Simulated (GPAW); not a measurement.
Computed results, one entry a study. Some values are withheld and marked by numbers in brackets.

**As K-edge XANES of zinc-blende (GaAs)₁₋ₓ(AlAs)ₓ at x = 0.125**

The cell holds 16 atoms: 7 Ga, 8 As and 1 Al. Its edges and angles: a = 7.996 Å, b = 7.996 Å, c = 7.996 Å, α = 60.0°, β = 60.0°, γ = 60.0°. 16-atom zinc-blende cell, 1 of 8 Ga sites taken by Al at random, lattice constants typed for the ends and interpolated (Vegard), atoms relaxed.

| Quantity | Value |
| --- | --- |
| method | X-ray absorption from dipole matrix elements to empty bands, plane-wave PAW PBE (and 2 further levels or steps) |
| program | GPAW 26.7.0 |
| settings of one run | absorber element As, edge K, core hole XCH, cutoff 400 eV, 3×3×3 k-mesh, smearing width 0.04 eV, charge keyword -1 e, hole distance 7.996 Å, k mesh spectrum 4×4×4, empty bands 185, core width tabulated 2.14 eV |
| cost | 6 runs, 16 min in all on 4 MPI ranks of Arm Neoverse V1, shared host (the runs of this entry) |
| absorber and edge | As K, atom 2 of the ground-state input (counted from 1) |
| surroundings | [1] |
| highest intensity below 24 eV | 4.6 eV above the zero, height 1.51 |

Fill in the bracketed values.

[1] surroundings (zinc-blende (GaAs)1-x(AlAs)x, x = 0.125): 4 Ga at 2.45 Å (tetrahedral). The As K edge of atom 2, with 4 Ga at 2.45 Å (tetrahedral), has its highest intensity of the first 24 eV at 4.6 eV above the zero, 1.5 times the mean level of the first 20 eV (Gaussian full width 2.14 eV up to 4 eV, rising linearly to 3.5 eV at 25 eV).

[Hosts, paths, dates, database ids (printed as entryN), source tags and the programs' standing remarks are cut or masked in the printed files.]

[Lists of maxima count a maximum above −3 eV only where it reaches 4 % of the highest in the window and stands out from its surroundings by 2 % of it (1.5 % where it reaches 55 %); shoulders and weaker maxima are passed over, and of the rest the first, up to two pre-edge ones and the few strongest are named.]
